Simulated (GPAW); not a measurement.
**Near-edge structure at the N K edge of wurtzite (GaN)₁₋ₓ(InN)ₓ at x = 0.25**

What does the N K edge look like in wurtzite (GaN)₁₋ₓ(InN)ₓ at x = 0.25?

Calculated with GPAW 26.7.0; X-ray absorption from dipole matrix elements to empty bands, plane-wave PAW PBE.

## 1. Set-up

The cell holds 16 atoms: 6 Ga, 8 N and 2 In. Cell: a = 6.556 Å, b = 5.678 Å, c = 5.314 Å, α = 90.0°, β = 90.0°, γ = 90.0°. 16-atom wurtzite cell, 2 of 8 Ga sites taken by In at random, lattice constants typed for the ends and interpolated (Vegard).

Structure file:

```xyz
16
Lattice="6.5560 0.0000 0.0000 0.0000 5.6777 0.0000 0.0000 0.0000 5.3145" Properties=species:S:1:pos:R:3 pbc="T T T"
Ga    0.0129    5.6639    0.0094
N     0.0078    1.9082    0.6541
Ga    6.5449    1.9102    2.6735
N     6.5463    5.6760    3.3126
In    1.6462    2.8472    5.2991
N     1.6268    4.7161    0.6556
Ga    1.6434    4.7273    2.6498
N     1.6479    2.8517    3.3172
Ga    3.2701    5.6724    5.3068
N     3.2629    1.8734    0.6553
In    3.2836    1.8760    2.6593
N     3.2886    5.6718    3.2977
Ga    4.9268    2.8309    5.3141
N     4.9116    4.7292    0.6609
Ga    4.9083    4.7206    2.6519
N     4.9284    2.8363    3.3073
```

## 2. Relaxation

The cell was built by hand, so its atoms are relaxed first: near-edge features follow bond lengths closely.

File relax.py:

```python
import numpy as np
from ase import Atoms
from ase.parallel import parprint, paropen
from gpaw import GPAW, PW, FermiDirac, Mixer, MixerDif, setup_paths
from ase.optimize import BFGS

atoms = Atoms('GaNGaNInNGaNGaNInNGaNGaN',
    cell=[[6.556, 0, 0],
     [0, 5.677663, 0],
     [0, 0, 5.3145]],
    scaled_positions=[[0.001963, 0.99757, 0.001766],
     [0.001195, 0.336087, 0.123074],
     [0.998309, 0.336448, 0.503064],
     [0.998519, 0.999711, 0.623314],
     [0.251095, 0.501478, 0.997099],
     [0.248142, 0.830648, 0.123358],
     [0.250664, 0.832617, 0.498598],
     [0.251354, 0.502265, 0.62418],
     [0.498791, 0.999065, 0.998557],
     [0.497694, 0.329964, 0.123305],
     [0.500857, 0.330411, 0.500395],
     [0.501623, 0.99897, 0.620515],
     [0.751497, 0.498604, 0.999919],
     [0.749174, 0.832955, 0.124358],
     [0.74868, 0.831439, 0.498987],
     [0.751743, 0.499553, 0.622322]],
    pbc=True)
atoms.calc = GPAW(legacy_gpaw=True, mode=PW(500, force_complex_dtype=True), xc='PBE', setups={},
    kpts={'size': (3, 3, 3), 'gamma': True}, occupations=FermiDirac(0.08),
    charge=0, mixer=Mixer(0.1, 5, 50), maxiter=150,
    convergence={'density': 0.0001, 'eigenstates': 1e-6}, txt='relax.txt')
steps = []
opt = BFGS(atoms, logfile='-')
opt.attach(lambda: steps.append([atoms.get_potential_energy(), float(np.linalg.norm(atoms.get_forces(), axis=1).max())]))
done = opt.run(fmax=0.05, steps=30)
out = dict(done=bool(done), steps=steps, frac=atoms.get_scaled_positions().tolist())
import json
with paropen('out.json', 'w') as f:
    json.dump(out, f)
```

On the command line:

```sh
> OMP_NUM_THREADS=1 mpirun -n 4 gpaw python relax.py
```

Numbers of over 12 decimals in the logs are rounded to 6 here.

What it wrote:

```text
Input parameters:
  convergence: {density: 0.0001,
                eigenstates: 1e-06}
  kpts: {gamma: True,
         size: (3, 3, 3)}
  maxiter: 150
  mixer: {backend: pulay,
          beta: 0.1,
          method: separate,
          nmaxold: 5,
          weight: 50}
  mode: {ecut: 500.0,
         force_complex_dtype: True,
         name: pw}
  occupations: {fixmagmom: False,
                name: fermi-dirac,
[...]
Forces in eV/Ang:
[...]
14 Ga   -0.00402    0.00617    0.00371
 15 N     0.00671   -0.03912    0.00439
Step     Time          Energy          fmax
BFGS:    0 01:57:32      -88.131963        3.426822
BFGS:    1 01:57:48      -88.823944        2.360973
BFGS:    2 01:58:06      -89.454335        0.609743
BFGS:    3 01:58:21      -89.506398        0.440612
[...]
BFGS:    9 01:59:26      -89.546750        0.053689
BFGS:   10 01:59:35      -89.547420        0.043782
[key lines of the parts left out:]
Converged after 6 iterations.
Dipole moment: (9.008894, 11.484524, -6.382302) |e|*Ang
Free energy:    -89.547420
Fermi level: 7.19554
```

Wall time 2.5 min (4 MPI ranks of Arm Neoverse V2, shared host); peak memory 0.3 GiB; 10 min of CPU time.

In 10 steps the energy fell by 1415 meV (energies extrapolated to zero smearing) and the largest force to 0.044 eV/Å. Atom 10 (N; the text counts from 1, the script from 0) is among those that moved most, by 0.17 Å.

## 3. Ground state of the crystal

A plain self-consistent run shows whether there is a gap, which decides the set-up of the core-hole run.

File scf.py:

```python
import numpy as np
from ase import Atoms
from ase.parallel import parprint, paropen
from gpaw import GPAW, PW, FermiDirac, Mixer, MixerDif, setup_paths
from gpaw.test import gen
setup_paths.insert(0, '.')
gen('N', name='nch1s', xcname='PBE', corehole=(1, 0, 0), write_xml=True)
from gpaw.mpi import world
world.barrier()

atoms = Atoms('GaNGaNInNGaNGaNInNGaNGaN',
    cell=[[6.556, 0, 0],
     [0, 5.677663, 0],
     [0, 0, 5.3145]],
    scaled_positions=[[0.9939865, 0.0012943, 0.0012939],
     [0.9839026, 0.3219988, 0.1321155],
     [0.9960397, 0.330557, 0.500001],
     [0.998033, 0.0040504, 0.6282466],
     [0.2445806, 0.5041079, 0.001709],
     [0.2482769, 0.8599664, 0.129811],
     [0.2443798, 0.83978, 0.5000884],
     [0.235655, 0.508891, 0.600113],
     [0.5054559, 0.9924195, 0.0000565],
     [0.5147164, 0.323315, 0.1000289],
     [0.5059083, 0.3281831, 0.5016971],
     [0.5017071, 0.9722406, 0.6297749],
     [0.7544409, 0.50163, 0.000056],
     [0.7517775, 0.8281868, 0.1283013],
     [0.7558836, 0.8310018, 0.5012811],
     [0.7666327, 0.5103062, 0.6321277]],
    pbc=True)
atoms.calc = calc = GPAW(legacy_gpaw=True, mode=PW(500, force_complex_dtype=True), xc='PBE', setups={1: 'nch1s'},
    kpts={'size': (3, 4, 4), 'gamma': True}, occupations=FermiDirac(0.05),
    charge=0, mixer=Mixer(0.1, 5, 50), maxiter=150,
    convergence={'density': 0.0001, 'eigenstates': 1e-6}, txt='scf.txt')
energy = atoms.get_potential_energy() + calc.get_reference_energy()
ef = calc.get_fermi_level()
out = dict(energy=energy, fermi=ef, forces=atoms.get_forces().tolist())
parprint(f'all-electron energy {energy:.4f} eV, Fermi level {ef:.4f} eV')
ev = np.array([[calc.get_eigenvalues(k, s) for k in range(len(calc.get_ibz_k_points()))] for s in range(calc.get_number_of_spins())])
out['homo'], out['lumo'], out['counts'] = ev[ev < ef].max(), ev[ev > ef].min(), sorted(set((ev < ef).sum((0, 2)).tolist()))
out['filled'] = (ev[:, 0] < ef).sum(1).tolist()
import json
with paropen('out.json', 'w') as f:
    json.dump(out, f)
```

On the command line:

```sh
> OMP_NUM_THREADS=1 mpirun -n 4 gpaw python scf.py
```

What it wrote:

```text
Input parameters:
  convergence: {density: 0.0001,
                eigenstates: 1e-06}
  kpts: {gamma: True,
         size: (3, 4, 4)}
  maxiter: 150
  mixer: {backend: pulay,
          beta: 0.1,
          method: separate,
          nmaxold: 5,
          weight: 50}
  mode: {ecut: 500.0,
         force_complex_dtype: True,
         name: pw}
  occupations: {fixmagmom: False,
                name: fermi-dirac,
                width: 0.05}
  setups: {1: nch1s}
  xc: PBE

Initialize ...

[... PAW data sets ...]

Reference energy: -649112.640621  # eV

Spin-paired calculation

[... convergence settings ...]
Symmetries present (total): 1
  [... symmetry matrices ...]

48 k-points: 3 x 4 x 4 Monkhorst-Pack grid + [0.000000,1/8,1/8]
26 k-points in the irreducible part of the Brillouin zone
       k-points in crystal coordinates                weights
   0:     0.00000000    0.00000000    0.00000000          1/48
   1:     0.00000000    0.00000000    0.25000000          2/48
   2:     0.00000000    0.00000000    0.50000000          1/48
   3:     0.00000000    0.25000000   -0.25000000          2/48
   4:     0.00000000    0.25000000    0.00000000          2/48
   5:     0.00000000    0.25000000    0.25000000          2/48
   6:     0.00000000    0.25000000    0.50000000          2/48
   7:     0.00000000    0.50000000    0.00000000          1/48
   8:     0.00000000    0.50000000    0.25000000          2/48
   9:     0.00000000    0.50000000    0.50000000          1/48
          ...
  25:     0.33333333    0.50000000    0.50000000          2/48

Wave functions: Plane wave expansion
  Cutoff energy: 500.000 eV
  Number of coefficients (min, max): 5001, 5056
  Pulay-stress correction: 0.000000 eV/Ang^3 (de/decut=0.000000)
  Using FFTW library
  Wavefunction extrapolation:
    Improved wavefunction reuse through dual PAW basis

Occupation numbers: Fermi-Dirac:
  width: 0.0500  # eV

Eigensolver
   Davidson(niter=2)

Densities:
  Coarse grid: 35*30*28 grid
  Fine grid: 70*60*56 grid
  Total Charge: 0.000000

Density mixing:
  Method: separate
  Backend: pulay
  Linear mixing parameter: 0.1
  old densities: 5
  Width of damping distribution: 1.1
  Damping of long wavelength oscillations: 50

[... Hamiltonian set-up ...]
Number of atoms: 16
Number of atomic orbitals: 74
Number of bands in calculation: 55
Number of valence electrons: 84
Bands to converge: occupied

... initialized

Initializing position-dependent things.

Density initialized from atomic densities
Creating initial wave functions:
  55 bands from LCAO basis set

Positions:
   0 Ga     6.516575    0.007349    0.006876    ( 0.0000,  0.0000,  0.0000)
   1 N      6.450465    1.828201    0.702128    ( 0.0000,  0.0000,  0.0000)
   2 Ga     6.530036    1.876791    2.657255    ( 0.0000,  0.0000,  0.0000)
   3 N      6.543104    0.022997    3.338817    ( 0.0000,  0.0000,  0.0000)
   4 In     1.603470    2.862155    0.009082    ( 0.0000,  0.0000,  0.0000)
   5 N      1.627703    4.882599    0.689881    ( 0.0000,  0.0000,  0.0000)
   6 Ga     1.602154    4.767988    2.657720    ( 0.0000,  0.0000,  0.0000)
[...]
13 N      4.928653    4.702166    0.681857    ( 0.0000,  0.0000,  0.0000)
  14 Ga     4.955573    4.718148    2.664058    ( 0.0000,  0.0000,  0.0000)
  15 N      5.026044    2.897347    3.359443    ( 0.0000,  0.0000,  0.0000)

Unit cell:
           periodic     x           y           z      points  spacing
  1. axis:    yes    6.556000    0.000000    0.000000    35     0.1873
  2. axis:    yes    0.000000    5.677663    0.000000    30     0.1893
  3. axis:    yes    0.000000    0.000000    5.314500    28     0.1898

  Lengths:   6.556000   5.677663   5.314500
  Angles:   90.000000  90.000000  90.000000

Effective grid spacing dv^(1/3) = 0.1888

iter:   1  -103.151905
iter:   2   -96.292711   -1.05  -0.67
iter:   3   -89.649497   -0.39  -0.79
iter:   4   -89.737688   -1.37  -1.23
iter:   5   -89.595505   -2.33  -1.58
iter:   6   -89.591176   -3.46  -2.45
iter:   7   -89.590883c  -4.11  -2.69
iter:   8   -89.591726c  -4.13  -2.80
iter:   9   -89.590799c  -4.46  -2.98
iter:  10   -89.591389c  -4.46  -3.21
iter:  11   -89.590900c  -4.85  -3.16
iter:  12   -89.590859c  -5.60  -3.63
iter:  13   -89.590852c  -6.53c -3.89
iter:  14   -89.590851c  -6.93c -3.98
iter:  15   -89.590850c  -6.95c -4.08c

Converged after 15 iterations.

Dipole moment: (9.009724, 11.486501, -6.385487) |e|*Ang

Energy contributions relative to reference atoms: (reference = -649112.640621)

Kinetic:       +225.020568
Potential:     -191.844561
External:        +0.000000
XC:            -122.770701
Entropy (-ST):   -0.000001
Local:           +0.003844
SIC:             +0.000000
--------------------------
Free energy:    -89.590851
Extrapolated:   -89.590850

Showing only first 2 kpts
 Kpt  Band  Eigenvalues  Occupancy
  0    40      6.52599    2.00000
  0    41      6.61213    1.99998
  0    42      7.71997    0.00004
  0    43     10.24516    0.00000

  1    40      6.37679    2.00000
  1    41      6.46437    2.00000
  1    42      8.99299    0.00000
  1    43     10.32784    0.00000

Fermi level: 7.17838

Gap: 1.108 eV
Transition (v -> c):
  (s=0, k=0, n=41, [0.00, 0.00, 0.00]) -> (s=0, k=0, n=42, [0.00, 0.00, 0.00])
No difference between direct/indirect transitions

Forces in eV/Ang:
  0 Ga    0.01058   -0.01847    0.00466
  1 N    -0.00715    0.03888    0.00768
  2 Ga   -0.01730   -0.03472    0.01731
  3 N     0.03605    0.00008   -0.00014
  4 In   -0.00981    0.02530   -0.00783
  5 N     0.01837    0.01792    0.03186
  6 Ga    0.00583    0.03291   -0.00217
[...]
13 N    -0.02824    0.00314   -0.00728
 14 Ga   -0.00404    0.00777    0.00397
 15 N     0.00564   -0.04223    0.00829
Scalar-relativistic atomic PBE calculation for N (Nitrogen, Z=7)
Core hole in 1s state (1s occupation: 2.0)
300 radial gridpoints.
|------------------------------------------------|
|------------------------------------------------|
[... the atom generator's iteration count ...]

Energy contributions:
-------------------------
Kinetic:      +54.339986
XC:            -6.566540
Potential:   -102.225710
-------------------------
Total:        -54.452265

state      eigenvalue         ekin         rmax
-----------------------------------------------
1s^2.0 :   -14.137683    22.057244        0.148
2s^2.0 :    -0.682897     2.376541        1.013
2p^3.0 :    -0.260504     1.824138        0.974
-----------------------------------------------
(units: Bohr and Hartree)

Generating PAW setup
Kinetic energy of the core from tauc = 44.141722
Cutoffs:
rc(s)=1.140
rc(p)=1.000
rc(d)=1.090
rc(vbar)=1.120
rc(comp)=1.090
rc(nct)=1.140

Kinetic energy of the core states: 44.114489
Charge: 0.0
Core electrons: 2.0
Valence electrons: 5.0
Pseudo-core charge: 0.012446
Shape function alpha=8.417
Pseudo-electron charge 5.019651
state    eigenvalue         norm
--------------------------------
2s(2) :    -0.682897     1.073459
*s    :     0.317103
2p(3) :    -0.260504     0.953429
*p    :     0.739496
*d    :     0.000000
--------------------------------

Diagonalizing with gridspacing h=0.050

state   all-electron     PAW
-------------------------------
2s:      -0.682897    -0.683965
2p:      -0.260504    -0.262602
*d:                    0.047814
*f:                    0.075943
-------------------------------
all-electron energy -649202.2315 eV, Fermi level 7.1784 eV
```

Wall time 43 s (4 MPI ranks); peak memory 0.31 GiB; 2.9 min of CPU time.

The mesh shows a gap of 1.11 eV. The excited electron is kept all the same, so that all members of the series, with or without a gap, are treated alike.

## 4. Reference energy of the cell

The photon energy needs a difference of total energies, so the cell and mesh of the coming hole run are first run without a hole.

Edit scf.py of step 3 so:

```diff
@@ -32,3 +32,3 @@
 atoms.calc = calc = GPAW(legacy_gpaw=True, mode=PW(500, force_complex_dtype=True), xc='PBE', setups={1: 'nch1s'},
-    kpts={'size': (3, 4, 4), 'gamma': True}, occupations=FermiDirac(0.05),
+    kpts={'size': (3, 3, 3), 'gamma': True}, occupations=FermiDirac(0.02),
     charge=0, mixer=Mixer(0.1, 5, 50), maxiter=150,
```

What it wrote:

```text
Input parameters:
  convergence: {density: 0.0001,
                eigenstates: 1e-06}
  kpts: {gamma: True,
         size: (3, 3, 3)}
  maxiter: 150
  mixer: {backend: pulay,
          beta: 0.1,
          method: separate,
          nmaxold: 5,
          weight: 50}
  mode: {ecut: 500.0,
         force_complex_dtype: True,
         name: pw}
  occupations: {fixmagmom: False,
                name: fermi-dirac,
[...]
2s(2) :    -0.682897     1.073459
*s    :     0.317103
2p(3) :    -0.260504     0.953429
*p    :     0.739496
*d    :     0.000000
--------------------------------

Diagonalizing with gridspacing h=0.050

state   all-electron     PAW
-------------------------------
2s:      -0.682897    -0.683965
2p:      -0.260504    -0.262602
*d:                    0.047814
*f:                    0.075943
-------------------------------
all-electron energy -649202.1879 eV, Fermi level 7.1992 eV
[key lines of the parts left out:]
Converged after 13 iterations.
Dipole moment: (9.010113, 11.485608, -6.382262) |e|*Ang
Free energy:    -89.547311
Fermi level: 7.19919
```

Elapsed: 24 s, on 4 MPI ranks; peak memory 0.29 GiB; 95 s of CPU time.

Reference energy: -649202.188 eV with the cores included.

[end of part 1 of 3]

[Banner, clock and machine lines of the logs are left out without a mark of their own.]

[Logs are printed without paths, hosts, clocks, repeated set-up lines and the standing remarks that a program may print on its own settings, such as how far it seeks lower states.]

[Hosts, paths, dates, database ids (printed as entryN), source tags and the programs' standing remarks are cut or masked in the printed files.]

[Lists of maxima count a maximum above −3 eV only where it reaches 4 % of the highest in the window and stands out from its surroundings by 2 % of it (1.5 % where it reaches 55 %); shoulders and weaker maxima are passed over, and of the rest the first, up to two pre-edge ones and the few strongest are named.]
